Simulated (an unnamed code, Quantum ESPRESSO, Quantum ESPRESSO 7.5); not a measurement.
**Screening and band shifts of 1T-SrClBr, 1 layer**

Aim: how 1T-SrClBr, 1 layer screens a field along its normal, and what the field does to its bands.

Main program and level: Quantum ESPRESSO 7.5; plane-wave DFT, LDA, GBRV ultrasoft pseudopotentials (geometry and cross-check by the unnamed code with PAW datasets; geometry under PBE).

### 1. The starting structure

The cell holds 3 atoms: 1 Br, 1 Sr and 1 Cl. Cell: a = 4.133 Å, b = 4.133 Å, c = 20.570 Å, α = 90.0°, β = 90.0°, γ = 120.0°. It derives from SrClBr. Vacuum lies along c.

As a file:

```cif
data_structure
_symmetry_space_group_name_H-M 'P 1'
_symmetry_Int_Tables_number 1
_cell_length_a 4.1332
_cell_length_b 4.1332
_cell_length_c 20.5701
_cell_angle_alpha 90.000
_cell_angle_beta 90.000
_cell_angle_gamma 120.000
_cell_volume 304.32
loop_
_atom_site_label
_atom_site_type_symbol
_atom_site_fract_x
_atom_site_fract_y
_atom_site_fract_z
_atom_site_occupancy
Br1 Br 0.66667 0.33333 0.41322 1
Sr2 Sr 0.00000 0.00000 0.50731 1
Cl3 Cl 0.33333 0.66667 0.58678 1
```

This sheet is a model structure: its symmetry is held, and its stability is not tested here.

### 2. Relaxation with the unnamed code

The geometry comes first, from a plane-wave PAW code, so that the later runs on this slab share one structure.

input.yaml reads:

```yaml
crystal:
  lattice:
    - [4.133165, 0.0, 0.0]
    - [-2.0665825, 3.579425888, 0.0]
    - [0.0, 0.0, 20.5701222601]
  atoms:
    - { symbol: Br, position: [0.6666666667, 0.3333333333, 0.4132206845] }
    - { symbol: Sr, position: [0.0, 0.0, 0.5073102629] }
    - { symbol: Cl, position: [0.3333333333, 0.6666666667, 0.5867793155] }
kpoints:
  mp_grid: { grid: [6, 6, 1] }
hamiltonian:
  xc: pbe
scf:
  occupations: { method: fermi_dirac, width: 0.05 }
  convergence: { dr2_threshold: 1.0e-08 }
efield:
  axis: 3
  dipole_correction: true
  ramp_position: 0.97
  ramp_width: 0.04
relax:
  f_tol: 0.01
  cell: { fix: [c, alpha, beta] }
output:
  write_potential: true
  write_density: true
  volumetric_format: npy
```

Started as:

```
$ dft run input.yaml --threads 2 --pin off --max-ram 4096MiB --backend cpu --events-out ev --progress --plain --runs-dir out
```

Numbers of over 12 decimals in the logs are rounded to 6 here.

What it wrote:

```text
Warning: relax.cell: scf.convergence.dr2_threshold = 1e-8 eV is looser than the 3e-10 eV advised for a relaxation that steers and ends on the stress (1e-10 eV for each atom of the cell: 3). What an SCF threshold leaves in a stress goes as its square root, and in the free energy as the threshold itself, and one threshold admits the most on a small cell: [figures from the program's tests cut] Set scf.convergence.dr2_threshold to 3e-10 eV or tighter. The threshold is an SCF's pass mark: one that does not reach it within its budget of iterations ends unconverged, or closes short of it on a stop that the run arms, and scf.convergence.dr2_threshold's page says what that costs each kind of run
Engine: dft, aarch64-unknown-linux-gnu
Pseudopotentials: kind: paw
Pseudopotential: Br, paw, valence charge 7, recommended cutoff 420 eV (normal), Br.paw
Pseudopotential: Sr, paw, valence charge 10, recommended cutoff 420 eV (normal), Sr.paw
Pseudopotential: Cl, paw, valence charge 7, recommended cutoff 420 eV (normal), Cl.paw
Functional definition: PBE
  parameter kappa = 0.804
  parameter beta = 0.066725
  exchange = pbe_x(kappa = kappa, mu = beta*pi^2/3)
  correlation = pbe_c(beta = beta)
Crystal: 3 atoms, lattice volume = 304.322 Å³
Basis set: ecut = 420 eV, 5877 PW (Γ), exchange–correlation on 60×60×288 points (8 copies of the dense FFT grid, shifted against one another)
Bands: 16, of which v1, the nominal top of the filled ones, is band 12 counted from 1 (11 counted from 0)
Symmetry: 6 space group operations
Space group: P3m1 (ITA 156), of the structure as read, at distance tolerance 6.7e-5 Å
k-points: 7 of 36 (time reversal used)
Non-local potential: Br, projectors of the file, l = 0: 2, l = 1: 2, l = 2: 2
Non-local potential: Sr, projectors of the file, l = 0: 3, l = 1: 2, l = 2: 2
Non-local potential: Cl, projectors of the file, l = 0: 2, l = 1: 2, l = 2: 2
PAW form: soft (Blöchl's): semilocal exchange-correlation on the pseudo side does not see the compensation charge
PAW one-centre angular grid: Br, 110 points (default); XC on 64 Gauss nodes
PAW one-centre angular grid: Sr, 110 points (default); XC on 64 Gauss nodes
PAW one-centre angular grid: Cl, 110 points (default); XC on 64 Gauss nodes
Initial density: superposition of atomic densities (neutral atoms: chi_scale 0, normalization atom), corrected by the library's trained network
Initial wavefunctions: pseudopotential atomic-orbital guess
Functional: x = pbe(κ = 0.804, μ = 0.219515), c = pbe(β = 0.066725)
SCF iter   1: F=—  HF=-7413.511945 eV  |F-HF|=—  |Δ(HF+E_count)|=         —  Δρ=4.79e-4  dr2=4.16e-3  ethr=1.77e-3  p=0.035 e·Å  D=2.06e-2 V/Å  ΔV_dip=-0.42 eV  dr2_dipole=1.68e-5  V_vac-E_F(+/−)=4.82/5.25 eV  ⟨swp⟩=14.3  Hψ=1144  notcnv=0
efield: sawtooth ramp at fractional position 0.9700 (set: `efield.ramp_position`, or a place that a band, a saddle search or an elastic batch's reference lends), width 0.0400; the density the first Hamiltonian is built on has a dipole p = 0.035 e·Å; the dipole correction subtracts the counter field D = 2.06e-2 V/Å, which shifts the + side's vacuum level by -0.42 eV against the − side's; the planar-averaged density in the ramp window peaks in size at 2.4e-6 e/Å³
preconditioner: auto → Resta (q_TF=auto, 1.787 Å⁻¹)  ε∞=1.5  [insulator: Δε(μ)=4.511 eV  Ē_g=13.522 eV  σ=0.050 eV  W_gap=1.00  n_scr=28 (ndim 8)  ℏωp=10.0 eV  f_vac=0.660  D(μ)=0.00/eV (n_scr^D=0)  ε∞_Penn≈1.5  vacuum switching on, ρ_ref=1.3e-2 e/Å³]
SCF iter   2: F=—  HF=-7413.513876 eV  |F-HF|=—  |Δ(HF+E_count)|=   1.93e-3  Δρ=4.00e-4  dr2=1.58e-3  ethr=1.73e-5  p=0.036 e·Å  D=2.14e-2 V/Å  ΔV_dip=-0.44 eV  dr2_dipole=3.31e-5  V_vac-E_F(+/−)=4.94/5.38 eV  ⟨swp⟩=2.6  Hψ=290  notcnv=0
SCF iter   3: F=—  HF=-7413.513915 eV  |F-HF|=—  |Δ(HF+E_count)|=   3.89e-5  Δρ=1.58e-4  dr2=1.78e-4  ethr=6.58e-6  p=0.033 e·Å  D=1.96e-2 V/Å  ΔV_dip=-0.40 eV  dr2_dipole=1.39e-7  V_vac-E_F(+/−)=4.97/5.38 eV  ⟨swp⟩=2.0  Hψ=156  notcnv=0
SCF iter   4: F=—  HF=-7413.514398 eV  |F-HF|=—  |Δ(HF+E_count)|=   4.83e-4  Δρ=5.92e-5  dr2=3.00e-5  ethr=7.43e-7  p=0.033 e·Å  D=1.94e-2 V/Å  ΔV_dip=-0.40 eV  dr2_dipole=1.65e-6  V_vac-E_F(+/−)=5.01/5.41 eV  ⟨swp⟩=2.0  Hψ=173  notcnv=0
SCF iter   5: F=—  HF=-7413.514428 eV  |F-HF|=—  |Δ(HF+E_count)|=   2.99e-5  Δρ=2.61e-5  dr2=7.33e-6  ethr=1.25e-7  p=0.031 e·Å  D=1.86e-2 V/Å  ΔV_dip=-0.38 eV  dr2_dipole=1.16e-6  V_vac-E_F(+/−)=5.04/5.42 eV  ⟨swp⟩=2.3  Hψ=160  notcnv=0
SCF iter   6: F=—  HF=-7413.514498 eV  |F-HF|=—  |Δ(HF+E_count)|=   7.00e-5  Δρ=8.86e-6  dr2=2.95e-7  ethr=3.05e-8  p=0.032 e·Å  D=1.89e-2 V/Å  ΔV_dip=-0.39 eV  dr2_dipole=1.27e-9  V_vac-E_F(+/−)=5.04/5.42 eV  ⟨swp⟩=2.0  Hψ=151  notcnv=0
SCF iter   7: F=-7413.514498 eV  HF=-7413.514498 eV  |F-HF|=7.91e-9  |Δ(HF+E_count)|=   7.92e-8  Δρ=1.75e-6  dr2=8.91e-9  ethr=4.17e-11  p=0.032 e·Å  D=1.89e-2 V/Å  ΔV_dip=-0.39 eV  dr2_dipole=2.62e-10  V_vac-E_F(+/−)=5.04/5.42 eV  ⟨swp⟩=8.6  Hψ=941  notcnv=0
SCF 1 converged in 7 iterations: F = -7413.514498 eV  dr2 = 8.91e-9
  greatest PAW one-centre occupation: 0.987 electrons in one spin orbital (limit 2), on the Sr atom at site 1 (counted from 0), in its partial waves of l = 0
relax step   1: F+E_penalty+E_count = -7413.51449796 eV  Δ(F+E_penalty+E_count) = +0.000e0 eV  max|allowed force component| = 5.212e-1 eV/Å  Δτ_max = 0.0000 Å  P = +0.347 GPa  Ω = 304.322 Å³  fix = [c, alpha, beta]  reactions: c -0.769 GPa  (7 SCF iters, accepted)
Crystal: 3 atoms, lattice volume = 325.916 Å³
Basis set: ecut = 420 eV, 6375 PW (Γ), exchange–correlation on 60×60×288 points (8 copies of the dense FFT grid, shifted against one another)
Initial density: handed on by an earlier stage of this run
Initial wavefunctions: those handed on with the density
iter 1 solved again at ethr=3.79e-4 eV; its pass at ethr=3.10e-3 eV (dr2=9.11e-2 eV) is discarded
SCF iter   1: F=—  HF=-7413.714016 eV  |F-HF|=—  |Δ(HF+E_count)|=         —  Δρ=3.06e-3  dr2=9.13e-2  ethr=3.79e-4  p=0.034 e·Å  D=1.89e-2 V/Å  ΔV_dip=-0.39 eV  dr2_dipole=6.53e-4  V_vac-E_F(+/−)=4.92/5.31 eV  ⟨swp⟩=1.4  Hψ=1017  notcnv=0
[...]
SCF 3 converged in 7 iterations: F = -7413.757403 eV  dr2 = 4.52e-9
relax step   3: F+E_penalty+E_count = -7413.75740308 eV  Δ(F+E_penalty+E_count) = -6.693e-2 eV  max|allowed force component| = 1.374e-1 eV/Å  Δτ_max = 0.0847 Å  P = +0.279 GPa  Ω = 347.840 Å³  energy of the carried Pulay correction = -3.869e-4 eV  fix = [c, alpha, beta]  reactions: c +0.111 GPa  (7 SCF iters, accepted)
[...]
relax step   4: F+E_penalty+E_count = -7413.77268630 eV  Δ(F+E_penalty+E_count) = -1.528e-2 eV  max|allowed force component| = 4.586e-2 eV/Å  Δτ_max = 0.0498 Å  P = +0.066 GPa  Ω = 362.304 Å³  energy of the carried Pulay correction = -5.043e-4 eV  fix = [c, alpha, beta]  reactions: c +0.056 GPa  (7 SCF iters, accepted)
[...]
relax step   5: F+E_penalty+E_count = -7413.77241473 eV  Δ(F+E_penalty+E_count) = +2.716e-4 eV  max|allowed force component| = 9.159e-2 eV/Å  Δτ_max = 0.0186 Å  P = -0.033 GPa  Ω = 364.575 Å³  energy of the carried Pulay correction = -5.223e-4 eV  fix = [c, alpha, beta]  (6 SCF iters, rejected (line search))
[...]
relax step   6: F+E_penalty+E_count = -7413.77334977 eV  Δ(F+E_penalty+E_count) = -6.635e-4 eV  max|allowed force component| = 5.594e-3 eV/Å  Δτ_max = 0.0093 Å  P = +0.004 GPa  Ω = 363.378 Å³  energy of the carried Pulay correction = -5.129e-4 eV  fix = [c, alpha, beta]  reactions: c +0.001 GPa  (6 SCF iters, accepted)
Basis set: ecut = 420 eV, 7119 PW (Γ), exchange–correlation on 64×64×288 points (8 copies of the dense FFT grid, shifted against one another)
Initial wavefunctions: pseudopotential atomic-orbital guess (no wavefunctions were taken with the density)
iter 1 solved again at ethr=9.61e-7 eV; its pass at ethr=3.10e-3 eV (dr2=2.31e-4 eV) is discarded
SCF iter   1: F=—  HF=-7413.774052 eV  |F-HF|=—  |Δ(HF+E_count)|=         —  Δρ=6.68e-5  dr2=1.79e-6  ethr=9.61e-7  p=0.040 e·Å  D=2.00e-2 V/Å  ΔV_dip=-0.41 eV  dr2_dipole=1.87e-10  V_vac-E_F(+/−)=4.71/5.12 eV  ⟨swp⟩=4.0  Hψ=1441  notcnv=0
efield: sawtooth ramp at fractional position 0.9700 (set: `efield.ramp_position`, or a place that a band, a saddle search or an elastic batch's reference lends), width 0.0400; the density the first Hamiltonian is built on has a dipole p = 0.040 e·Å; the dipole correction subtracts the counter field D = 2.00e-2 V/Å, which shifts the + side's vacuum level by -0.41 eV against the − side's; the planar-averaged density in the ramp window peaks in size at 1.4e-7 e/Å³
preconditioner: auto → Resta (q_TF=auto, 1.735 Å⁻¹)  ε∞=1.5  [insulator: Δε(μ)=5.316 eV  Ē_g=13.503 eV  σ=0.050 eV  W_gap=1.00  n_scr=40 (ndim 8)  ℏωp=9.1 eV  f_vac=0.691  D(μ)=0.00/eV (n_scr^D=0)  ε∞_Penn≈1.5  vacuum switching on, ρ_ref=1.3e-2 e/Å³]
SCF iter   2: F=—  HF=-7413.774326 eV  |F-HF|=—  |Δ(HF+E_count)|=   2.74e-4  Δρ=3.41e-5  dr2=4.53e-7  ethr=7.48e-9  p=0.040 e·Å  D=2.00e-2 V/Å  ΔV_dip=-0.41 eV  dr2_dipole=9.71e-11  V_vac-E_F(+/−)=4.71/5.12 eV  ⟨swp⟩=2.4  Hψ=207  notcnv=0
SCF iter   3: F=—  HF=-7413.774382 eV  |F-HF|=—  |Δ(HF+E_count)|=   5.64e-5  Δρ=2.42e-6  dr2=3.34e-8  ethr=1.89e-9  p=0.040 e·Å  D=2.00e-2 V/Å  ΔV_dip=-0.41 eV  dr2_dipole=1.20e-9  V_vac-E_F(+/−)=4.71/5.12 eV  ⟨swp⟩=2.0  Hψ=171  notcnv=0
SCF iter   4: F=-7413.774382 eV  HF=-7413.774382 eV  |F-HF|=2.41e-9  |Δ(HF+E_count)|=   1.44e-7  Δρ=6.94e-7  dr2=6.73e-10  ethr=4.17e-11  p=0.040 e·Å  D=2.00e-2 V/Å  ΔV_dip=-0.41 eV  dr2_dipole=4.78e-11  V_vac-E_F(+/−)=4.71/5.12 eV  ⟨swp⟩=14.3  Hψ=1025  notcnv=0
SCF 7 converged in 4 iterations: F = -7413.774382 eV  dr2 = 6.73e-10
relax step   7: F+E_penalty+E_count = -7413.77438228 eV  Δ(F+E_penalty+E_count) = -1.033e-3 eV  max|allowed force component| = 5.696e-3 eV/Å  Δτ_max = 0.0000 Å  P = +0.009 GPa  Ω = 363.378 Å³  fix = [c, alpha, beta]  reactions: c +0.002 GPa  stress off target by 1.25e-2 GPa on what of the cell is left free  SCF on the basis re-selected at this cell (its energy is not comparable with the rows above)  (4 SCF iters)
basis re-selected at this cell: Δ(F+E_penalty+E_count) = -1.033e-3 eV, ΔP = +0.004 GPa vs the last step (what re-selecting the basis moved, of the pressure what is left beyond the Pulay correction that the steps carried, after the strain that the cell walked since its last selection, with what the two solves' SCF thresholds leave and, on support functions, any second-order correction that the steps lacked; it is no measure of the basis error at this ecutwfc). The dense FFT grid was sized anew with the basis: this SCF ran on 32×32×144 points, the steps before it on 30×30×144, so part of this shift can come from that change (see relax.cell in the input reference). [rest of the remark cut]
WARN: The output density's exchange-correlation potential varies sharply where the density is thin. Do not read a vacuum level from v_tot or v_xc, or from such a field of the output density. On a cell that repeats whose density bears no net charge and no dipole along the vacuum's axis use v_es (v_loc + v_h of the components); under efield.dipole_correction with no amplitude use v_es + v_field, which holds any externa [...]
SCF converged after 4 iterations
Free energy (F): -7413.774382 eV
Harris-Foulkes:  -7413.774382 eV  (|F-HF|=2.41e-9)
Internal energy: -7413.774382 eV  (E = F + TS)
E sigma→0 (E₀):  -7413.774382 eV
Fermi energy:    -2.271843 eV
Dipole field:    D = 0.019964 V/Å  (p = 0.040091 e·Å, saw-weighted, corrected)
Work function:   Φ+ = 4.7071 eV   Φ− = 5.1177 eV
Levels:          The Fermi level and band energies are counted from a zero that moves with the ramp; work functions are not
--- Per-component energies (eV) ---
  E_band       = -332.780946
  E_kinetic    = 539.615376
  E_local      = -7462.229330  (includes V_loc(G=0)·N_el)
  E_nonlocal   = 300.694164
  E_hartree    = 3363.468385
  E_xc         = -545.699010
  E_vxc        = -388.481569  (∫ρ·V_xc dr)
  E_paw        = -5600.609045  (= ΣΔE_a)
  E_vpaw       = -49.190120  (= ΣTr[D̂ρ^β])
  E_aug_tail   = 0.000089  (compensation charges beyond the density's cutoff)
  E_efield     = 0.000400  (sawtooth field / dipole correction)
  E_vefield    = -0.127018  (∫n·V_field dr)
  E_ewald      = 1990.984589
  E_smearing   = -0.000000  (= −TS)
  E_closure    = -0.000000  (closes the sum)
  Σ components = -7413.774382   (vs F -7413.774382, Δ=0.00e0)
--- Forces (eV/Å), atoms counted from 1 ---
  atom   1  Br    -0.00000000    -0.00000000     0.00131739
  atom   2  Sr     0.00000000     0.00000000    -0.00569800
  atom   3  Cl     0.00000000     0.00000000     0.00437469
  max |Σ_I F_I| component: 5.91e-6 eV/Å
--- Stress (GPa, compression-positive) ---
        0.012509       0.000000      -0.000000
        0.000000       0.012509      -0.000000
       -0.000000      -0.000000       0.001661
  P = ⅓ Tr σ = 0.0089 GPa (0.089 kbar)
--- Band table (eV; the first three rows and the last of 7) ---
  k-point 0: bands = [... 8 lower, -6.1761, -5.1074, -4.9995, -4.9995, 0.3162, 1.4516, 1.4516, 1.6839]
  k-point 1: bands = [... 8 lower, -6.1427, -5.2830, -5.0717, -5.0126, 0.7976, 1.2426, 1.7517, 1.8006]
  k-point 2: bands = [... 8 lower, -6.0827, -5.5116, -5.1991, -5.0516, 0.8003, 1.8891, 2.2208, 2.4213]
  k-point 6: bands = [... 8 lower, -6.0353, -5.4947, -5.3925, -5.2031, 1.5869, 1.6111, 2.0129, 3.1979]
--- Relaxed structure (6 steps of the walk, 5 accepted, 1 SCFs on fresh bases) ---
  F+E_penalty+E_count = -7413.77438228 eV   max|allowed force component| = 5.696e-3 eV/Å   (the final SCF, on the basis selected at the relaxed cell)
  cell:  # Å, volume = 363.3782 Å³
    - [4.516434, 0, 0]
    - [-2.258217, 3.911347, 0]
    - [0, 0, 20.5701222601]
  atoms:
    - { symbol: Br, position: [0.666667, 0.333333, 0.428105] }
    - { symbol: Sr, position: [-3.4148186187870714e-19, 0, 0.506692] }
    - { symbol: Cl, position: [0.333333, 0.666667, 0.572513] }
```

Elapsed: 11 s, on 2 threads of Arm Neoverse V2, shared host; peak memory 0.48 GiB.

Step by step:

```csv
step,energy less that of the first step (eV),largest force component (eV/Å),pressure (GPa),volume (Å³)
1,0.0000,0.5212,0.35,304.32
2,-0.1760,0.0788,0.58,325.92
3,-0.2429,0.1374,0.28,347.84
4,-0.2582,0.0459,0.07,362.30
5,-0.2579,0.0916,-0.03,364.57
6,-0.2589,0.0056,0.00,363.38
7*,-0.2599,0.0057,0.01,363.38
```

Relaxation steps marked * repeat the geometry before them on a plane-wave basis chosen anew for their cell, so energy and pressure can jump there. Relaxation step 5 was tried and not accepted.

Forces are held to the 6 operations that the run works with; a distortion that breaks them can't arise in this run.

```csv
cell as run,before,after,change
a (Å),4.133,4.516,+9.3 %
b (Å),4.133,4.516,+9.3 %
```

The atoms that moved most (Å, along periodic axes as changes of fractional coordinates times the final cell, across vacuum about the mean position):

```csv
atom,dx,dy,dz,length
Br1,0.000,0.000,0.306,0.306
Cl3,0.000,0.000,-0.293,0.293
Sr2,0.000,0.000,-0.013,0.013
```

The relaxed structure:

```cif
data_structure
_symmetry_space_group_name_H-M 'P 1'
_symmetry_Int_Tables_number 1
_cell_length_a 4.5164
_cell_length_b 4.5164
_cell_length_c 20.5701
_cell_angle_alpha 90.000
_cell_angle_beta 90.000
_cell_angle_gamma 120.000
_cell_volume 363.38
loop_
_atom_site_label
_atom_site_type_symbol
_atom_site_fract_x
_atom_site_fract_y
_atom_site_fract_z
_atom_site_occupancy
Br1 Br 0.66667 0.33333 0.42811 1
Sr2 Sr 0.00000 0.00000 0.50669 1
Cl3 Cl 0.33333 0.66667 0.57251 1
```

Numbers from this step:

```
free energy                                                      : -7413.7744 eV
Fermi energy                                                     : -2.272 eV
gap by band count                                                : 5.316 eV
symmetry operations                                              : 6
dipole along the normal                                          : 0.04009 e·Å
vacuum level at the upper face over a Fermi level inside the gap : 4.707 eV
vacuum level at the lower face over a Fermi level inside the gap : 5.118 eV
```

(Continued in part 2 of 6.)

[Logs are printed without paths, hosts, clocks, repeated set-up lines and the standing remarks that a program may print on its own settings, such as how far it seeks lower states.]

[Hosts, paths, dates, database ids (printed as entryN), source tags and the programs' standing remarks are cut or masked in the printed files.]

[Maps of the electrostatic potential energy from the unnamed code leave out the sawtooth potential of an applied field or a dipole correction, so their vacuum need not be flat; planar profiles and work functions include it.]
